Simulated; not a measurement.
# CuAu in the L11 ordering: electron–phonon coupling and resistivity, part 2 of 4

Question: is the lattice of CuAu in the L11 ordering stable, and if so, what are its coupling constant and resistivity?

DFT PBEsol, scalar-relativistic, plane waves, PAW.

So far. Step 2 (Relaxation): The largest force is now zero by symmetry and the largest stress component 0.0030 GPa. The relaxed cell has a = 2.830, c = 12.561 Å (conventional setting).

The structure was built from a prototype and need not be the compound's stable phase.

## 3. Tight relaxation

No force is left; the cell is relaxed once more with another smearing and tight thresholds.

Contents of input.yaml:

```yaml
crystal:
  lattice:
    - [3.7512901025, 1.7503052473, 1.7503052473]
    - [1.7503052473, 3.7512901025, 1.7503052473]
    - [1.7503052473, 1.7503052473, 3.7512901025]
  atoms:
    - { symbol: Au, position: [0.0, 0.0, 0.0] }
    - { symbol: Cu, position: [0.5, 0.5, 0.5] }
kpoints:
  mp_grid: { grid: [12, 12, 12] }
hamiltonian:
  xc: pbesol
scf:
  occupations: { method: methfessel_paxton, width: 0.2 }
output:
  forces: true
  stress: true
  eigenvalues: true
relax:
  adjacent_minimum: "off"
  f_tol: 0.001
  max_steps: 60
  cell: { stress_tol: 0.01 }
```

Run with:

```console
dft run input.yaml --threads 4 --pin off --max-ram 8192MiB --backend cpu --events-out ev --progress --plain --runs-dir out
```

Numbers of over 12 decimals in the logs are rounded to 6 here.

Log:

```text
[the first part of the log is left out]
  E_xc         = -315.509862
  E_vxc        = -389.879266  (∫ρ·V_xc dr)
  E_paw        = -11195.538830  (= ΣΔE_a)
  E_vpaw       = -819.683747  (= ΣTr[D̂ρ^β])
  E_aug_tail   = 0.001579  (compensation charges beyond the density's cutoff)
  E_ewald      = -6147.043615
  E_core_change = 0.515681  (= ΣΔE_core)
  E_smearing   = 0.000483  (= −TS)
  E_closure    = 0.000000  (closes the sum)
  Σ components = -19595.828825   (vs F -19595.828825, Δ=0.00e0)
[...]
--- Stress (GPa, compression-positive) ---
       -0.000107       0.000078       0.000078
        0.000078      -0.000107       0.000078
        0.000078       0.000078      -0.000107
  P = ⅓ Tr σ = -0.0001 GPa (-0.001 kbar)
--- Band table (eV; the first three rows and the last of 189) ---
[...]
--- Relaxed structure (4 steps of the walk, 3 accepted, 1 SCFs on fresh bases) ---
[...]
cell:  # Å, volume = 29.0384 Å³
    - [3.750628, 1.749157, 1.749157]
    - [1.749157, 3.750628, 1.749157]
    - [1.749157, 1.749157, 3.750628]
  atoms:
    - { symbol: Au, position: [0, 0, 0] }
    - { symbol: Cu, position: [0.500000, 0.500000, 0.5] }
```

Run time: 7 s. Hardware: 4 threads of Intel Xeon Platinum 8488C (Sapphire Rapids), shared host; peak memory 0.5 GiB; 25 s of CPU time.

Little changed from the start: no atom moved by 0.005 Å and no cell edge by 0.1 %.

Numbers from this step:

```
pressure : -1.07e-4 GPa
```

The largest force is now zero by symmetry and the largest stress component 1.1e-4 GPa, small enough for phonons.

## 4. Phonons: q 2×2×2, k 6×6×6

Before any scattering is computed, the phonons show whether the structure is a minimum.

Contents of input.yaml:

```yaml
crystal:
  lattice:
    - [3.75062803, 1.7491570343, 1.7491570343]
    - [1.7491570343, 3.75062803, 1.7491570343]
    - [1.7491570343, 1.7491570343, 3.75062803]
  atoms:
    - { symbol: Au, position: [0.0, 0.0, 0.0] }
    - { symbol: Cu, position: [0.5, 0.5, 0.5] }
kpoints:
  mp_grid: { grid: [6, 6, 6] }
hamiltonian:
  xc: pbesol
scf:
  occupations: { method: methfessel_paxton, width: 0.2 }
output:
  eigenvalues: true
phonons:
  method: dfpt
  qmesh: [2, 2, 2]
  temperatures: { t_max: 1000, t_step: 50 }
  qpath:
    path:
      - [[0.0, 0.0, 0.0], [0.5, 0.5, 0.5], [0.80792196, 0.19207804, 0.5]]
      - [[0.5, -0.19207804, 0.19207804], [0.5, 0.0, 0.0], [0.0, 0.0, 0.0], [0.34603902, -0.34603902, 0.0]]
      - [[0.65396098, 0.0, 0.34603902], [0.5, 0.0, 0.5], [0.0, 0.0, 0.0]]
    npoints: 10
```

Log:

```text
[...]
Crystal: 2 atoms, lattice volume = 29.038 Å³
Basis set: ecut = 420 eV, 565 PW (Γ), exchange–correlation on 64×64×64 points (8 copies of the dense FFT grid, shifted against one another)
Bands: 23, of which v1, the nominal top of the filled ones, is band 19 counted from 1 (18 counted from 0)
Symmetry: 12 space group operations
k-points: 32 of 216
[...]
SCF iter   1: F=—  HF=-19595.790638 eV  |F-HF|=—  |Δ(HF+E_count)|=         —  Δρ=2.43e-2  dr2=1.13e-1  ethr=1.77e-3  ⟨swp⟩=4.5  Hψ=2689  notcnv=0
[...]
SCF iter   8: F=-19595.772541 eV  HF=-19595.772541 eV  |F-HF|=3.64e-12  |Δ(HF+E_count)|=  2.15e-10  S|Δr|=    0.00e0  Δρ=1.02e-7  dr2=1.47e-12  ethr=1.00e-12  ⟨swp⟩=4.8  Hψ=3571  notcnv=0
SCF 1 converged in 8 iterations: F = -19595.772541 eV  dr2 = 1.47e-12
[...]
SCF iter   2: F=-19595.772541 eV  HF=-19595.772541 eV  |F-HF|=1.09e-11  |Δ(HF+E_count)|=   8.84e-7  S|Δr|=    0.00e0  Δρ=2.07e-7  dr2=7.86e-12  ethr=1.00e-12  ⟨swp⟩=5.8  Hψ=2820  notcnv=0
SCF 2 converged in 2 iterations: F = -19595.772541 eV  dr2 = 7.86e-12
phonons: the bands overlap, so this run is a metal and interpolates without the dipole-dipole term. If the crystal is really an insulator or semiconductor, its LO-TO splitting is missing
NSCF: frozen V_eff on 32 k-points
WARN: eigensolver did not converge (k=14): 1 band(s) unlocked after 20 sweeps at ethr=1.16e-12 eV (storage-precision floor; scheduled 1.00e-12 eV) (lowest unlocked band 22, counted from 0; max residual 5.10e-5 eV among the unlocked bands, 5.10e-5 eV over every band; other slots of this pass that fall short are told together in one closing line; warning suppressed until the next SCF loop or pass starts)
WARN: eigensolver did not converge in 2 slots of this pass, the one above among them; of largest residual over every band (k=14): 1 band(s) unlocked (lowest unlocked band 22, counted from 0; max residual 5.10e-5 eV among the unlocked bands, 5.10e-5 eV over every band); of lowest unlocked band (k=14): band 22
[...]
DFPT response loops at q = (0, 0, 0) (fractional): preconditioner auto → Kerker (q_TF=auto, 2.853 Å⁻¹) (partly filled bands, converged f_vac=0.000); β = 1.00, the filter's whole step (`scf.mixing.beta` (0.50) is not read by the response loops under this deck's `scf.mixing.preconditioner`; to damp them name `kerker` or `kerker_dos`, under which they read `scf.mixing.beta`, and type it under 1.00, their step now; both keys bind the ground state too); Broyden in place of MSR1
[...]
SCF converged after 8 iterations
Stability not checked: this state was not tested for a lower state beside it, because cold or Methfessel-Paxton smearing, or corrected tetrahedra, fill the levels in a way that the test cannot read (fill_not_monotonic; see scf.lower_state_search)
Free energy (F): -19595.772541 eV
[...]
Internal energy: -19595.769881 eV  (E = F + TS)
E sigma→0 (E₀):  -19595.771876 eV
Entropy (-TS):   -0.002660 eV (-1.330 meV/atom)
Fermi energy:    18.853678 eV
[...]
--- Band table (eV; the first three rows and the last of 32) ---
  k-point 0: bands = [... 15 lower, 16.6178, 16.6178, 17.3102, 17.3102, 18.5891, 23.7961, 33.4264, 35.3264]
  k-point 1: bands = [... 15 lower, 16.2953, 16.5095, 16.7194, 17.1531, 20.5814, 24.2629, 30.8056, 34.1489]
  k-point 2: bands = [... 15 lower, 15.9736, 16.8386, 16.9358, 16.9924, 22.4351, 24.7574, 26.8732, 29.8919]
  k-point 31: bands = [... 15 lower, 15.9469, 16.2375, 16.2375, 16.6275, 16.6275, 31.4605, 33.8508, 33.9437]
--- Phonons (Γ-DFPT): 2 representative perturbations + reference (Σ response iterations 6) ---
  ASR residual: 8.003e-5 → 0.000e0 eV/Å²; symmetrization residual: 7.172e-6 eV/Å²
  ASR residual per site (eV/Å²): 9.15e-6 8.00e-5
  Γ frequencies (cm⁻¹): 0.00 0.00 0.00 116.89 116.89 223.30
--- Phonons (arbitrary-q DFPT): 4 irreducible q on the 2×2×2 mesh ---
  q = [0.0000, 0.0000, 0.0000] (star 1, of the zone-centre solve; hermiticity 3.16e-6, symmetrization 7.59e-13): -0.00 0.00 0.00 116.89 116.89 223.30
  q = [0.0000, 0.0000, -0.5000] (star 3, 4 solved perturbations in 360 linear systems a pass and spin channel, the states on 112 of 216 k-point pairs; hermiticity 1.63e-7, symmetrization 8.19e-8): 83.64 84.63 113.30 126.43 165.47 190.30
[...]
q = [-0.5000, -0.5000, -0.5000] (star 1, 2 solved perturbations on 68 of 216 k-point pairs; hermiticity 1.83e-12, symmetrization 2.97e-12): 55.16 55.16 104.07 104.07 113.50 200.01
  sum rule: each row above includes the acoustic sum rule's correction from the zone centre's row sums; it moved no ω² by more than (0.62 cm⁻¹)²
  mesh force constants: q→R imaginary residual 2.06e-17; ASR residual 8.003e-5 → 0.000e0 eV/Å²; symmetrization residual 5.329e-15 eV/Å²
  interpolated dispersion: 73 rows × 6 modes
  density of states and harmonic sums: on the 26×26×26 q-mesh, interpolated from the force constants of a 2×2×2 supercell (no non-analytic term)
  largest difference from the sums on the solved wave vectors: F 6.74e-2 eV, S 9.97e-5 and C_V 3.23e-5 eV/K
  zero-point energy: 0.044316 eV/cell   skipped modes (ω ≤ 0): 3   left out of the sums: 2.84e-5 of the cell's modes: C_V's classical limit lies that fraction below 3 k_B per atom; for a crystal, a wire or a layer, F and S can be off by more, and a phonons.interpolated_qmesh denser along its periods is the remedy for the sampling
```

It took 30 s on 4 threads; peak memory 0.66 GiB; 1.8 min of CPU time.

The column dr2 measures how far the density is from self-consistency, as an energy; F and HF (Harris–Foulkes) agree once it is small.

Numbers from this step:

| Quantity | Value |
| --- | --- |
| zero point energy | 0.04432 eV/cell |
| share of imaginary modes in the plain interpolation between solved wavevectors | 0 |
| highest frequency, solved or plainly interpolated | 223.3 cm⁻¹ |
| Debye temperature (second moment) | 242 K |

Solved on the 2×2×2 mesh alone; all other wavevectors are interpolated. Phonon branches along the path, in cm⁻¹:

```tsv
point	branch 1	branch 2	branch 3	branch 4	branch 5	branch 6
Γ	0	0	0	117	117	223
halfway	36	36	75	112	112	214
T	55	55	104	104	114	200
halfway	52	87	94	124	146	204
H2	37	107	126	136	155	205
jump to H0	37	107	126	136	155	205
halfway	62	98	129	129	158	194
L	84	85	113	126	166	190
halfway	56	58	101	116	135	208
Γ	0	0	0	117	117	223
halfway	34	80	114	123	136	206
S0	40	111	117	146	151	204
jump to S2	40	111	117	146	151	204
halfway	27	83	123	136	162	212
F	18	64	125	132	166	216
halfway	37	44	119	124	127	211
Γ	0	0	0	117	117	223
```

The phonon branches as a text plot (rows in cm⁻¹; labels by their first letter):

```
    219 |**                         *******           ***     ***
    209 |  **       ****          **       **      ***   *****
    200 |    *******    ***     **           ******
    191 |                  *****
    181 |
    172 |
    163 |                  *****                    ******
    154 |           *******     *              *****      *
    144 |         **             *           **  ***       *
    135 |        *   ******       *         *  **   *****
    126 |       *  **      *****   **     *******   **********
    116 |**   ** **    *     ****************    ***        *****
    107 |  ******    *****                      * *          *
     98 |   *  *   ***    **      *        *   *   *
     88 |       ****        ***    *         **     *
     79 |  *     *           ***          * *        *        *
     70 |       *          **   **  *      *
     60 |      ****       *      **      *            *****
     51 | * ****   *               *      *                *   *
     42 |           **  **         * *       ******         *
     33 |  *          **            *   **  *      **     ****  *
     23 | *                          **   **         *  **    **
     14 |*                            * **            **       **
      5 |*                             **                       *
         Γ    T        H|H    L        Γ         S|S   F        Γ
```

Lowest modes at the softest wavevector of the mesh. Modes at q = (0.500, 0.000, 0.500), with each element's share of the kinetic energy:

```tsv
mode	frequency (cm⁻¹)	Au %	Cu %
1	18.0	68	32
2	63.8	69	31
3	124.9	58	42
4	131.9	31	69
5	165.6	40	60
6	216.4	34	66
```

Displacements in mode 1 (18.0 cm⁻¹), the largest set to 1, in the home cell:
```
Au1  0.52  0.51  0.52
Cu2  0.27 -1.00  0.27
```

Displacements in mode 4 (131.9 cm⁻¹), the largest set to 1, in the home cell:
```
Au1  0.38  0.00 -0.38
Cu2  1.00  0.00 -1.00
```

Among the solved wavevectors the lowest mode, translations apart, is 18 cm⁻¹, so these are real on this k mesh.

(Part 2 of 4 ends here.)

[Logs are printed without paths, hosts, clocks, repeated set-up lines and the standing remarks that a program may print on its own settings, such as how far it seeks lower states.]

[Hosts, paths, dates, database ids (printed as entryN), source tags and the programs' standing remarks are cut or masked in the printed files.]
